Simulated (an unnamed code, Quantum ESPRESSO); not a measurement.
**SiC (Moissanite): Raman and infrared activity**

Which lines does SiC (Moissanite) show in Raman and infrared spectra?

Main program and level: Quantum ESPRESSO 8.0 development, patched; DFT LDA, scalar-relativistic, plane waves, PseudoDojo norm-conserving pseudopotentials.

**1. The structure**

The structure is hexagonal, space group P6_3mc (No. 186). Conventional cell: a = 3.076 Å, b = 3.076 Å, c = 5.048 Å, α = 90.00°, β = 90.00°, γ = 120.00°. Si has 4 C at 1.87 to 1.94 Å nearest. Nearest to C lie 4 Si at 1.87 to 1.94 Å. Farther neighbours are not listed.

**2. A probe with smearing**

Before anything dear is run, a loose run with smearing shows whether this is a metal and how far the cell is from rest.

probe.in

```
&CONTROL
  calculation = 'scf'
  prefix      = 'x'
  outdir      = './tmp'
  pseudo_dir  = './pseudo'
  tprnfor     = .true.
  tstress     = .true.
  verbosity   = 'high'
/
&SYSTEM
  ibrav       = 4
  celldm(1)   = 5.81279756
  celldm(3)   = 1.64109233
  nat         = 4
  ntyp        = 2
  ecutwfc     = 82.0
  occupations = 'smearing'
  smearing    = 'gaussian'
  degauss     = 0.01
/
&ELECTRONS
  conv_thr         = 1.0d-07
  mixing_beta      = 0.7
  electron_maxstep = 100
/
ATOMIC_SPECIES
 Si     28.0850  Si.upf
 C      12.0110  C.upf
ATOMIC_POSITIONS crystal
 Si     0.333333330   0.666666670   0.000000000
 Si     0.666666670   0.333333330   0.500000000
 C      0.333333330   0.666666670   0.385000000
 C      0.666666670   0.333333330   0.885000000
K_POINTS automatic
 6 6 4 0 0 0
```

Run with:

```bash
$ OMP_NUM_THREADS=1 mpirun -n 8 pw.x -nk 8 -in probe.in > probe.out
```

Log:

```text
[banners, grids, parts of the stress and lines that vanish by symmetry left out]
Program PWSCF v.8.0dev
     bravais-lattice index     =            4
     lattice parameter (alat)  =       5.8128  a.u.
[...]
kinetic-energy cutoff     =      82.0000  Ry
     charge density cutoff     =     328.0000  Ry
     scf convergence threshold =      1.0E-07
[...]
Exchange-correlation= SLA-PW-NOGX-NOGC
                           (   1   4   0   0   0   0   0)
[...]
12 Sym. Ops. (no inversion) found ( 6 have fractional translation)
[...]
(     0          1          0      )
                  (     0          0          1      )
[...]
(  0.0000000  1.0000000  0.0000000 )
                  (  0.0000000  0.0000000  1.0000000 )
[...]
(     0         -1          0      )       (  0.0000000 )
[...]
(     0          0          1      )
[...]
( -0.8660254 -0.5000000  0.0000000 )
                  (  0.0000000  0.0000000  1.0000000 )
[...]
number of k points=    21  Gaussian smearing, width (Ry)=  0.0100
[...]
End of self-consistent calculation
[...]
the Fermi energy is    11.0566 ev
!    total energy              =     -41.26262167 Ry
[...]
convergence has been achieved in   9 iterations
[...]
atom    1 type  1   force =     0.00000000    0.00000000    0.02811037
     atom    2 type  1   force =    -0.00000000   -0.00000000    0.02811037
     atom    3 type  2   force =     0.00000000    0.00000000   -0.02811037
     atom    4 type  2   force =     0.00000000   -0.00000000   -0.02811037
[...]
Total force =     0.056221     Total SCF correction =     0.000011
[...]
total   stress  (Ry/bohr**3)                   (kbar)     P=      -44.99
[...]
XML data file, charge density, pseudopotentials, collected wavefunctions

   JOB DONE.
```

It took 4.4 s on 8 MPI ranks of Intel Xeon at 2.70GHz, shared host.

This step gave:

* volume per atom: 10.34 Å³
* pressure: -4.499 GPa
* gap on the k-mesh: 2.223 eV

A gap of 2.2 eV opens on this mesh, so the crystal is taken as an insulator; the start stands at -4.5 GPa.

**3. Relaxation**

The harmonic expansion starts where the forces on the atoms vanish, and stress shifts the frequencies, so cell and atoms are relaxed with tight thresholds.

relax.in

```
&CONTROL
  calculation   = 'vc-relax'
  prefix        = 'x'
  outdir        = './tmp'
  pseudo_dir    = './pseudo'
  tprnfor       = .true.
  tstress       = .true.
  forc_conv_thr = 2.0d-05
  etot_conv_thr = 1.0d-07
  nstep         = 40
/
&SYSTEM
  ibrav       = 4
  celldm(1)   = 5.81279756
  celldm(3)   = 1.64109233
  nat         = 4
  ntyp        = 2
  ecutwfc     = 82.0
  occupations = 'fixed'
  nbnd        = 10
/
&ELECTRONS
  conv_thr         = 1.0d-11
  mixing_beta      = 0.7
  electron_maxstep = 100
/
&IONS
/
&CELL
  press_conv_thr = 0.2
/
ATOMIC_SPECIES
 Si     28.0850  Si.upf
 C      12.0110  C.upf
ATOMIC_POSITIONS crystal
 Si     0.333333330   0.666666670   0.000000000
 Si     0.666666670   0.333333330   0.500000000
 C      0.333333330   0.666666670   0.385000000
 C      0.666666670   0.333333330   0.885000000
K_POINTS automatic
 12 12 6 0 0 0
```

Run with:

```bash
$ OMP_NUM_THREADS=1 mpirun -n 8 pw.x -nk 8 -in relax.in > relax.out
```

Log:

```text
[banners, grids, parts of the stress and lines that vanish by symmetry left out]
[banner, memory and clock lines left out]
Program PWSCF v.8.0dev

[...]
kinetic-energy cutoff     =      82.0000  Ry
     charge density cutoff     =     328.0000  Ry
     scf convergence threshold =      1.0E-11
[...]
energy convergence thresh.=      1.0E-07
     force convergence thresh. =      2.0E-05
     press convergence thresh. =      2.0E-01
     Exchange-correlation= SLA-PW-NOGX-NOGC
                           (   1   4   0   0   0   0   0)
[...]
12 Sym. Ops. (no inversion) found ( 6 have fractional translation)
[...]
number of k points=    76
[...]
End of self-consistent calculation
[...]
highest occupied, lowest unoccupied level (ev):     9.5507   11.7762
!    total energy              =     -41.26335790 Ry
[...]
convergence has been achieved in  14 iterations
[...]
atom    1 type  1   force =     0.00000000    0.00000000    0.02841033
     atom    2 type  1   force =     0.00000000    0.00000000    0.02841033
     atom    3 type  2   force =     0.00000000    0.00000000   -0.02841033
     atom    4 type  2   force =     0.00000000    0.00000000   -0.02841033
     Total force =     0.056821     Total SCF correction =     0.000000
[...]
total   stress  (Ry/bohr**3)                   (kbar)     P=      -45.10
[...]
number of bfgs steps    =   0
[...]
CELL_PARAMETERS (alat=  5.81279756)
[...]
ATOMIC_POSITIONS (crystal)
Si               0.3333333300        0.6666666700        0.0029782284
Si               0.6666666700        0.3333333300        0.5029782284
C                0.3333333300        0.6666666700        0.3820217716
C                0.6666666700        0.3333333300        0.8820217716
[...]
New effective cutoffs (rho, wfc):  335.24   84.02
[...]
c_bands:  1 eigenvalues not converged
[...]
End of self-consistent calculation
[...]
highest occupied, lowest unoccupied level (ev):     9.7050   11.9227
!    total energy              =     -41.26655195 Ry
[...]
convergence has been achieved in   8 iterations
[...]
atom    1 type  1   force =     0.00000000    0.00000000    0.00856092
     atom    2 type  1   force =     0.00000000    0.00000000    0.00856092
     atom    3 type  2   force =     0.00000000   -0.00000000   -0.00856092
     atom    4 type  2   force =    -0.00000000    0.00000000   -0.00856092
     Total force =     0.017122     Total SCF correction =     0.000001
[...]
total   stress  (Ry/bohr**3)                   (kbar)     P=        3.15
[...]
number of bfgs steps    =   1
[...]
CELL_PARAMETERS (alat=  5.81279756)
[...]
ATOMIC_POSITIONS (crystal)
[...]
New effective cutoffs (rho, wfc):  333.68   83.63
[...]
End of self-consistent calculation
[...]
highest occupied, lowest unoccupied level (ev):     9.6808   11.8598
!    total energy              =     -41.26686729 Ry
[...]
convergence has been achieved in   6 iterations
[...]
atom    1 type  1   force =    -0.00000000    0.00000000    0.00146133
     atom    2 type  1   force =     0.00000000    0.00000000    0.00146133
     atom    3 type  2   force =     0.00000000    0.00000000   -0.00146133
     atom    4 type  2   force =     0.00000000   -0.00000000   -0.00146133
     Total force =     0.002923     Total SCF correction =     0.000002
[...]
total   stress  (Ry/bohr**3)                   (kbar)     P=        2.89
[...]
number of bfgs steps    =   2
[...]
CELL_PARAMETERS (alat=  5.81279756)
[...]
ATOMIC_POSITIONS (crystal)
[...]
New effective cutoffs (rho, wfc):  332.79   83.21
[...]
End of self-consistent calculation
[...]
highest occupied, lowest unoccupied level (ev):     9.6817   11.8195
!    total energy              =     -41.26691627 Ry
[...]
convergence has been achieved in   6 iterations
[...]
atom    1 type  1   force =    -0.00000000   -0.00000000   -0.00003859
     atom    2 type  1   force =     0.00000000   -0.00000000   -0.00003859
     atom    3 type  2   force =    -0.00000000    0.00000000    0.00003859
     atom    4 type  2   force =    -0.00000000   -0.00000000    0.00003859
     Total force =     0.000077     Total SCF correction =     0.000000
[...]
total   stress  (Ry/bohr**3)                   (kbar)     P=        0.34
[...]
number of bfgs steps    =   3
[...]
CELL_PARAMETERS (alat=  5.81279756)
[...]
ATOMIC_POSITIONS (crystal)
[...]
New effective cutoffs (rho, wfc):  332.73   83.20
[...]
End of self-consistent calculation
[...]
highest occupied, lowest unoccupied level (ev):     9.6791   11.8185
!    total energy              =     -41.26691637 Ry
[...]
convergence has been achieved in   7 iterations
[...]
atom    1 type  1   force =    -0.00000000   -0.00000000   -0.00000820
     atom    2 type  1   force =    -0.00000000    0.00000000   -0.00000820
     atom    3 type  2   force =    -0.00000000    0.00000000    0.00000820
     atom    4 type  2   force =    -0.00000000    0.00000000    0.00000820
     Total force =     0.000016     Total SCF correction =     0.000000
[...]
total   stress  (Ry/bohr**3)                   (kbar)     P=       -0.04
[...]
bfgs converged in   5 scf cycles and   4 bfgs steps
[...]
End of BFGS Geometry Optimization
     Final enthalpy           =     -41.2669163650 Ry
     File ./tmp/x.bfgs deleted, as requested
[...]
CELL_PARAMETERS (alat=  5.81279756)
[...]
ATOMIC_POSITIONS (crystal)
[...]
C                0.3333333300        0.6666666700        0.3804001312
C                0.6666666700        0.3333333300        0.8804001312
[...]
Final scf calculation at the relaxed structure.
[...]
kinetic-energy cutoff     =      82.0000  Ry
     charge density cutoff     =     328.0000  Ry
     scf convergence threshold =      1.9E-13
[...]
press convergence thresh. =      2.0E-01
     Exchange-correlation= SLA-PW-NOGX-NOGC
                           (   1   4   0   0   0   0   0)
[...]
12 Sym. Ops. (no inversion) found ( 6 have fractional translation)
[...]
number of k points=    76
[...]
c_bands: 1 eigenvalues not converged on the other pools
[...]
End of self-consistent calculation
[...]
highest occupied, lowest unoccupied level (ev):     9.6792   11.8185
!    total energy              =     -41.26688896 Ry
[...]
convergence has been achieved in  14 iterations
[...]
atom    1 type  1   force =    -0.00000000    0.00000000   -0.00000787
     atom    2 type  1   force =     0.00000000   -0.00000000   -0.00000787
     atom    3 type  2   force =     0.00000000    0.00000000    0.00000787
     atom    4 type  2   force =    -0.00000000   -0.00000000    0.00000787
     Total force =     0.000016     Total SCF correction =     0.000000
[...]
total   stress  (Ry/bohr**3)                   (kbar)     P=       -0.23
[...]
XML data file, charge density, pseudopotentials, collected wavefunctions
```

Run time: 71 s. Hardware: 8 MPI ranks.

Relaxation path:

```tsv
step	energy less that of the first step (eV)	largest force (eV/Å)	pressure (GPa)	volume (Å³)
1	0.0000	0.7305	-4.51	41.36
2	-0.0435	0.2201	0.32	40.42
3	-0.0477	0.0376	0.29	40.42
4	-0.0484	0.0010	0.03	40.47
5	-0.0484	0.0002	0.00	40.48
6	-0.0480	0.0002	-0.02	40.48
```

```tsv
conventional cell, symmetrised	before	after	change
a (Å)	3.076	3.054	-0.7 %
b (Å)	3.076	3.054	-0.7 %
c (Å)	5.048	5.012	-0.7 %
volume (Å³/atom)	10.34	10.12	-2.1 %
```

The atoms that moved most (Å, as changes of fractional coordinates times the final cell):

```tsv
atom	dx	dy	dz	length
Si1	0.000	0.000	0.023	0.023
C3	0.000	0.000	-0.023	0.023
C4	0.000	0.000	-0.023	0.023
Si2	0.000	0.000	0.023	0.023
```

The relaxed structure:

```
Si C
1.0
     3.05379    0.00000    0.00000
    -1.52690    2.64466    0.00000
     0.00000    0.00000    5.01191
Si C
2 2
Direct
  0.33333 0.66667 0.00460
  0.66667 0.33333 0.50460
  0.33333 0.66667 0.38040
  0.66667 0.33333 0.88040
```

The last row of the table of steps is pw.x's closing run on a basis chosen anew for the final cell, so its energy can jump.

Numbers from this step:

```yaml
volume_per_atom: 10.12 Å³
pressure: -0.02300 GPa
gap_on_the_k_mesh: 2.139 eV
```

The volume changes by -2.1 % from the cell with which this run began.

**4. Self-consistent run for the response**

The response is built on this ground state, so it is converged far tighter than an energy would need. With a gap, occupations are fixed, which also allows the response to an electric field.

scf.in

```
&CONTROL
  calculation = 'scf'
  prefix      = 'x'
  outdir      = './tmp'
  pseudo_dir  = './pseudo'
  tprnfor     = .true.
  tstress     = .true.
/
&SYSTEM
  ibrav       = 4
  celldm(1)   = 5.77082982
  celldm(3)   = 1.64120955
  nat         = 4
  ntyp        = 2
  ecutwfc     = 82.0
  occupations = 'fixed'
  nbnd        = 10
/
&ELECTRONS
  conv_thr         = 1.0d-12
  mixing_beta      = 0.7
  electron_maxstep = 100
/
ATOMIC_SPECIES
 Si     28.0850  Si.upf
 C      12.0110  C.upf
ATOMIC_POSITIONS crystal
 Si     0.333333333   0.666666667   0.004599869
 Si     0.666666667   0.333333333   0.504599869
 C      0.333333333   0.666666667   0.380400131
 C      0.666666667   0.333333333   0.880400131
K_POINTS automatic
 12 12 6 0 0 0
```

Run with:

```bash
$ OMP_NUM_THREADS=1 mpirun -n 8 pw.x -nk 8 -in scf.in > scf.out
```

Log:

```text
[banners, grids, parts of the stress and lines that vanish by symmetry left out]
[banner, memory and clock lines left out]
Program PWSCF v.8.0dev

[...]
kinetic-energy cutoff     =      82.0000  Ry
     charge density cutoff     =     328.0000  Ry
     scf convergence threshold =      1.0E-12
[...]
Exchange-correlation= SLA-PW-NOGX-NOGC
                           (   1   4   0   0   0   0   0)
[...]
12 Sym. Ops. (no inversion) found ( 6 have fractional translation)
[...]
number of k points=    76
[...]
c_bands: 1 eigenvalues not converged on the other pools
[...]
End of self-consistent calculation
[...]
highest occupied, lowest unoccupied level (ev):     9.6792   11.8185
!    total energy              =     -41.26688896 Ry
[...]
convergence has been achieved in  18 iterations
[...]
atom    1 type  1   force =    -0.00000000    0.00000000   -0.00000787
     atom    2 type  1   force =     0.00000000    0.00000000   -0.00000787
     atom    3 type  2   force =     0.00000000    0.00000000    0.00000787
     atom    4 type  2   force =     0.00000000    0.00000000    0.00000787
     Total force =     0.000016     Total SCF correction =     0.000000
[...]
total   stress  (Ry/bohr**3)                   (kbar)     P=       -0.23
[...]
XML data file, charge density, pseudopotentials, collected wavefunctions
```

Run time: 23 s. Hardware: 8 MPI ranks; 3 min of CPU time.

The cell stands at -0.023 GPa, close enough for phonons.

(Continued in part 2 of 3.)

[Host names and launcher messages were left out of these logs when they were recorded.]

[Logs are printed without paths, hosts, clocks, repeated set-up lines and the standing remarks that a program may print on its own settings, such as how far it seeks lower states.]

[Hosts, paths, dates, database ids (printed as entryN), source tags and the programs' standing remarks are cut or masked in the printed files.]
